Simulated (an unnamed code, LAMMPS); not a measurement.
## Liquid Al56Cu44 (at. %) at 1700 K (71 atoms): a reference run and its variants

Density of this cell: 4.16 g/cm³. The cell holds 71 atoms: 40 Al and 31 Cu. Cell: a = 10.673 Å, b = 10.673 Å, c = 10.673 Å, α = 90.0°, β = 90.0°, γ = 90.0°. 71 atoms (40 Al, 31 Cu) placed at random at 4.38 g/cm³, melted at 1800 K for 10 ps at fixed volume with the EAM Al-Cu potential (Cai and Ye, Phys. Rev. B 54, 8398 (1996)). Snapshot at the end of a hold of 10 ps at 1700 K and zero pressure.

Geometry: as built.

Reference run: Kohn-Sham DFT, PBE, PAW (set soft_2), plane waves (unnamed code), cutoff 420 eV, k-mesh 2×2×2, methfessel-paxton smearing of 0.15 eV.

| Quantity | Value |
| --- | --- |
| r.m.s. force component | 0.8398 eV/Å |
| pressure | -1.547 GPa |
| spacing of highest filled and lowest empty level | 0.0136 eV |
| SCF cycles | 12 |
| time | 5.1 min on 4 threads of Arm Neoverse V1, shared host |

Variants, in no order:
A. Γ point alone
B. functional revPBE
C. dispersion D3(BJ)+ATM
D. cutoff 300 eV

Q: Order the variants from the smallest to the largest r.m.s. change of the forces.

C, D, B, A.

```csv
variant,"Δ force, r.m.s. (meV/Å)",share of r.m.s. force (%)
C. dispersion D3(BJ)+ATM,8.71,1.04
D. cutoff 300 eV,19.9,2.37
B. functional revPBE,38.2,4.55
A. Γ point alone,151,17.9
```

The electron count is odd and the run has no spin polarisation.

[Logs are printed without paths, hosts, clocks, repeated set-up lines and the standing remarks that a program may print on its own settings, such as how far it seeks lower states.]

[Hosts, paths, dates, database ids (printed as entryN), source tags and the programs' standing remarks are cut or masked in the printed files.]
